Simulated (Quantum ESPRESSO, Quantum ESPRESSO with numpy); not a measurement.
# Band extrema and thermoelectric coefficients of ZnSe, part 6 of 6

Wanted: the gap, valleys, effective masses and constant-relaxation-time transport of ZnSe.

Quantum ESPRESSO 7.5; DFT PBEsol, scalar-relativistic, plane waves, GBRV ultrasoft pseudopotentials.

So far. Step 6 (Bands along a path): On this path the gap is direct, 1.24 eV, with the valence top at Γ and the conduction bottom at Γ. Step 7 (Effective masses): The refined gap is 1.244 eV, within a few meV of the value on the ground-state mesh. The valence top is threefold here, which spin–orbit coupling would split.

### Step 8. Transport from the interpolated bands

The bands are interpolated by star functions and summed on a fine mesh. With rigid bands and one relaxation time τ, the Seebeck coefficient is free of τ and the conductivities scale with it.

This step: DFT PBEsol, scalar-relativistic, plane waves, GBRV ultrasoft pseudopotentials (Quantum ESPRESSO with numpy post-processing).

Numbers from this step:

```yaml
hole_density_of_states_mass_at_300_k: 1.76 m_e, all valleys
electron_density_of_states_mass_at_300_k: 0.098 m_e, all valleys; rough where light
gap_used: 1.244 eV
```

Rigid bands, constant relaxation time; rows that the mesh does not resolve are left out; x, y and z agree. Transport, by row, the first 40 of 41 rows:

```
T (K)  doping (cm^-3, + holes)  mu - E_VBM (eV)  S x (uV/K)  sigma/tau x (1/(Ω m s))  kappa_e/tau x (W/(m K s))  S² sigma/tau x (W/(m K² s))  R_H, B along z (cm³/C)  Lorenz number (1e-8 V²/K²)  conductivity mass (m_e)  minority/majority carriers  mean S with tau ~ 1/DOS (uV/K)
  300                 -1.00e21            2.576       -32.3                  7.32e19                    5.57e14                      7.64e10                -0.00499                        2.53                    0.385                    3.10e-45                            11.6
  300                 -3.00e20            2.158       -12.3                  3.02e19                    2.20e14                       4.58e9                 -0.0197                        2.43                     0.28                    1.10e-37                             2.9
  300                 -1.00e20            1.802       -19.6                  1.44e19                    1.06e14                       5.55e9                  -0.062                        2.44                    0.195                    3.10e-31                            -0.3
  300                 -3.00e19            1.542         -35                  5.91e18                    4.22e13                       7.25e9                  -0.208                        2.38                    0.143                    2.50e-26                           -15.6
  300                  1.00e17           0.1648       784.9                  4.44e15                    2.46e10                       2.74e9                    72.3                        1.84                    0.635                    5.60e-18                           728.3
  300                  1.00e18           0.1051       586.6                  4.44e16                    2.46e11                      1.53e10                    7.22                        1.84                    0.634                    5.60e-20                           530.2
  300                  3.00e18           0.0764       492.2                  1.33e17                    7.38e11                      3.23e10                     2.4                        1.84                    0.634                    6.10e-21                           436.2
  300                  1.00e19           0.0443       389.2                  4.46e17                    2.46e12                      6.76e10                   0.716                        1.84                    0.632                    5.30e-22                           334.8
  300                  3.00e19           0.0132       296.5                  1.35e18                    7.42e12                      1.19e11                   0.235                        1.84                    0.627                    5.30e-23                           246.5
  300                  1.00e20          -0.0269       198.1                  4.58e18                    2.54e13                      1.80e11                  0.0671                        1.84                    0.615                    3.40e-24                           160.1
  300                  3.00e20          -0.0794         115                  1.39e19                    8.32e13                      1.84e11                   0.021                        1.99                    0.606                    1.50e-25                            88.7
  300                  1.00e21          -0.1869        54.4                  4.37e19                    3.05e14                      1.29e11                 0.00588                        2.32                    0.644                    6.90e-28                            32.5
  600                 -3.00e20            2.151       -25.1                  3.00e19                    4.40e14                      1.88e10                 -0.0198                        2.45                    0.282                    5.20e-19                             5.2
  600                 -1.00e20            1.794       -38.2                  1.43e19                    2.04e14                      2.09e10                 -0.0623                        2.38                    0.197                    1.50e-15                            -2.7
  600                 -3.00e19            1.531       -69.7                  5.74e18                    7.71e13                      2.79e10                   -0.21                        2.24                    0.147                    8.40e-13                           -24.4
  600                 -1.00e19            1.381      -121.8                  2.23e18                    2.75e13                      3.30e10                   -0.63                        2.06                    0.127                    4.50e-11                           -64.1
  600                 -3.00e18            1.278      -203.7                  7.21e17                    8.24e12                      2.99e10                    -2.1                        1.91                    0.117                     1.10e-9                          -146.9
  600                 -1.00e18            1.207        -291                  2.46e17                    2.72e12                      2.08e10                    -6.3                        1.84                    0.114                     1.30e-8                          -234.6
  600                 -1.00e17            1.082      -485.8                  2.49e16                    2.71e11                       5.88e9                     -63                        1.81                    0.113                     1.50e-6                          -429.6
  600                  1.00e17           0.3876       866.4                  4.51e15                    4.75e10                       3.38e9                    64.1                        1.76                    0.625                     1.50e-6                           819.8
  600                  1.00e18           0.2685         668                  4.51e16                    4.74e11                      2.01e10                    6.41                        1.75                    0.625                     1.50e-8                           623.2
  600                  3.00e18           0.2115       573.4                  1.35e17                    1.42e12                      4.45e10                    2.13                        1.75                    0.625                     1.70e-9                           528.7
  600                  1.00e19           0.1486       469.8                  4.51e17                    4.75e12                      9.95e10                   0.639                        1.76                    0.625                    1.50e-10                           425.4
  600                  3.00e19           0.0899       375.7                  1.35e18                    1.43e13                      1.91e11                   0.212                        1.77                    0.625                    1.60e-11                           332.1
  600                  1.00e20           0.0213       273.8                  4.51e18                    4.87e13                      3.38e11                  0.0628                         1.8                    0.625                    1.30e-12                           232.5
  600                  3.00e20          -0.0536       184.9                  1.35e19                    1.53e14                      4.60e11                  0.0204                        1.89                    0.628                    9.80e-14                             147
  600                  1.00e21          -0.1753       103.4                  4.31e19                    5.49e14                      4.61e11                 0.00575                        2.13                    0.654                    2.80e-15                            69.8
  900                 -1.00e20             1.78       -57.8                  1.40e19                    2.93e14                      4.67e10                  -0.063                        2.33                    0.201                    3.70e-10                              -8
  900                 -3.00e19            1.512        -102                  5.50e18                    1.05e14                      5.72e10                  -0.212                        2.13                    0.154                     3.90e-8                           -41.8
  900                 -1.00e19            1.351      -166.9                  2.09e18                    3.68e13                      5.81e10                  -0.638                        1.96                    0.135                     9.40e-7                           -99.8
  900                 -3.00e18            1.225      -256.9                  6.64e17                    1.11e13                      4.38e10                   -2.13                        1.86                    0.127                     1.60e-5                          -190.3
  900                 -1.00e18             1.13      -347.2                  2.26e17                    3.73e12                      2.72e10                   -6.38                        1.84                    0.125                     1.60e-4                            -281
  900                 -1.00e17           0.9481      -536.4                  2.32e16                    5.96e11                       6.68e9                   -62.3                        2.85                    0.123                       0.017                          -476.1
  900                  1.00e17             0.63       771.6                  4.86e15                    1.13e12                       2.89e9                    26.7                        25.7                     0.59                       0.017                          -616.6
  900                  1.00e18           0.4526       716.8                  4.40e16                    8.24e11                      2.26e10                    6.01                        2.08                     0.64                     1.70e-4                           563.5
  900                  3.00e18           0.3673       623.6                  1.32e17                    2.16e12                      5.13e10                    2.02                        1.82                    0.641                     1.90e-5                             565
  900                  1.00e19           0.2734       520.1                  4.40e17                    7.10e12                      1.19e11                   0.605                        1.79                    0.641                     1.70e-6                           472.9
  900                  3.00e19           0.1867       425.8                  1.32e18                    2.13e13                      2.39e11                   0.201                         1.8                    0.641                     1.90e-7                           379.8
  900                  1.00e20           0.0881       323.4                  4.38e18                    7.18e13                      4.59e11                  0.0599                        1.82                    0.643                     1.60e-8                           278.1
  900                  3.00e20          -0.0118       232.7                  1.30e19                    2.20e14                      7.06e11                  0.0196                        1.88                    0.648                     1.40e-9                           188.8
```

Mean of the diagonal. Seebeck coefficient against p-type doping:

```
p-type doping (cm^-3)  300 K (μV/K)  600 K (μV/K)  900 K (μV/K)
               1.0e17           785           866           772
               1.0e18           587           668           717
               3.0e18           492           573           624
               1.0e19           389           470           520
               3.0e19           296           376           426
               1.0e20           198           274           323
               3.0e20           115           185           233
               1.0e21          54.4           103           143
```

Table of density of states by energy, zero at the valence-band maximum; read off at these points:

```
energy (eV)  density of states (states/eV/cell)
      -1.50                                1.61
      -1.40                                1.66
      -1.30                                1.63
      -1.20                                1.58
      -1.10                                1.64
      -1.00                                1.65
      -0.92                                1.80
      -0.90                                1.48
      -0.80                                1.15
      -0.70                               0.971
      -0.60                               0.808
      -0.50                               0.684
      -0.40                               0.593
      -0.30                               0.507
      -0.20                               0.389
      -0.10                               0.253
       0.00                               0.022
       0.10                                   0
       0.20                                   0
       0.30                                   0
       0.40                                   0
       0.50                                   0
       0.60                                   0
       0.70                                   0
       0.80                                   0
       0.90                                   0
       1.00                                   0
       1.10                                   0
       1.20                                   0
       1.30                               0.003
       1.40                             0.00400
       1.50                               0.005
       1.60                               0.013
       1.70                              0.0100
       1.80                               0.013
       1.90                               0.025
       2.00                               0.025
       2.10                               0.035
       2.20                               0.029
       2.30                              0.0520
       2.40                              0.0630
       2.50                               0.093
       2.60                               0.249
       2.70                               0.371
```

Settings: bands on 18×18×18 points, 1247 star functions (5 a point), sums on 108×108×108; no shift of the gap.

The thermal density-of-states mass of electrons, 0.098 mₑ, agrees with 0.091 mₑ from the curvature and the valley count.

### Step 9. What came out

```
gap                                                      : 1.244 eV, direct
valence-band maximum                                     : Γ
conduction-band minimum                                  : Γ
electron masses (mₑ)                                     : 0.0914, 0.0914, 0.0914
hole masses along [100], from the top branch down (mₑ)   : 0.573, 0.573, 0.096
hole masses along [111], from the top branch down (mₑ)   : 1.26, 1.26, 0.0812
Seebeck coefficient at 300 K, p-type 1e19 cm⁻³ (x, y, z) : 389, 389, 389 µV/K
```

ZnSe has a direct gap of 1.24 eV at this level, from Γ to Γ, with conductivity masses of 0.091 mₑ (from the curvature) for electrons and 0.63 mₑ (thermal average) for holes. The conduction valley is nearly isotropic. The valence top is 3-fold degenerate, so holes have several branches whose masses depend on direction. Spin–orbit coupling, left out here, would split a branch off, which lowers the hole density of states and the p-type Seebeck coefficient. At 1e20 cm⁻³ and 300 K the power factor over τ is larger for holes, by a factor of 32; equal relaxation times are assumed, which favours heavy bands. In a two-band k·p picture mₑ/m* = 1 + E_P/E_g, which gives a Kane energy of 12 eV: the mass scales with the gap, so a level that opens the gap makes the electrons heavier. Between 1e17 and 1e18 cm⁻³ the Seebeck coefficient of holes falls by 198 µV/K, the (k/e) ln 10 = 198 µV/K a decade of a non-degenerate gas. Semilocal functionals usually give gaps that are too small, and light masses that are too light along with them. Spin–orbit coupling is left out, which can shift and split bands of the heavier elements.

Measured cost of this study's runs, whether or not they are used above (Quantum ESPRESSO's pw.x, PBEsol, ZnSe, 2 atoms, cutoff 45 Ry), all on 4 MPI ranks of Arm Neoverse V1, shared host:

| run | k-mesh | dense mesh | runs | wall time |
| --- | --- | --- | --- | --- |
| SCF | 6×6×6 | – | 1 | 3.6 s |
| cell relaxation | 8×8×8 | – | 1 | 31 s |
| SCF | 8×8×8 | – | 1 | 7.9 s |
| states at fixed density | 18×18×18 | 18×18×18 | 1 | 31 s |
| bands at fixed density | – | – | 2 | 8.4 to 16 s each |

Each time is that of one step. Some steps read the files of earlier runs, which need not all be listed here.

[Launcher and loader lines and one remark on files are left out of these logs.]

[Logs are printed without paths, hosts, clocks, repeated set-up lines and the standing remarks that a program may print on its own settings, such as how far it seeks lower states.]

[Hosts, paths, dates, database ids (printed as entryN), source tags and the programs' standing remarks are cut or masked in the printed files.]
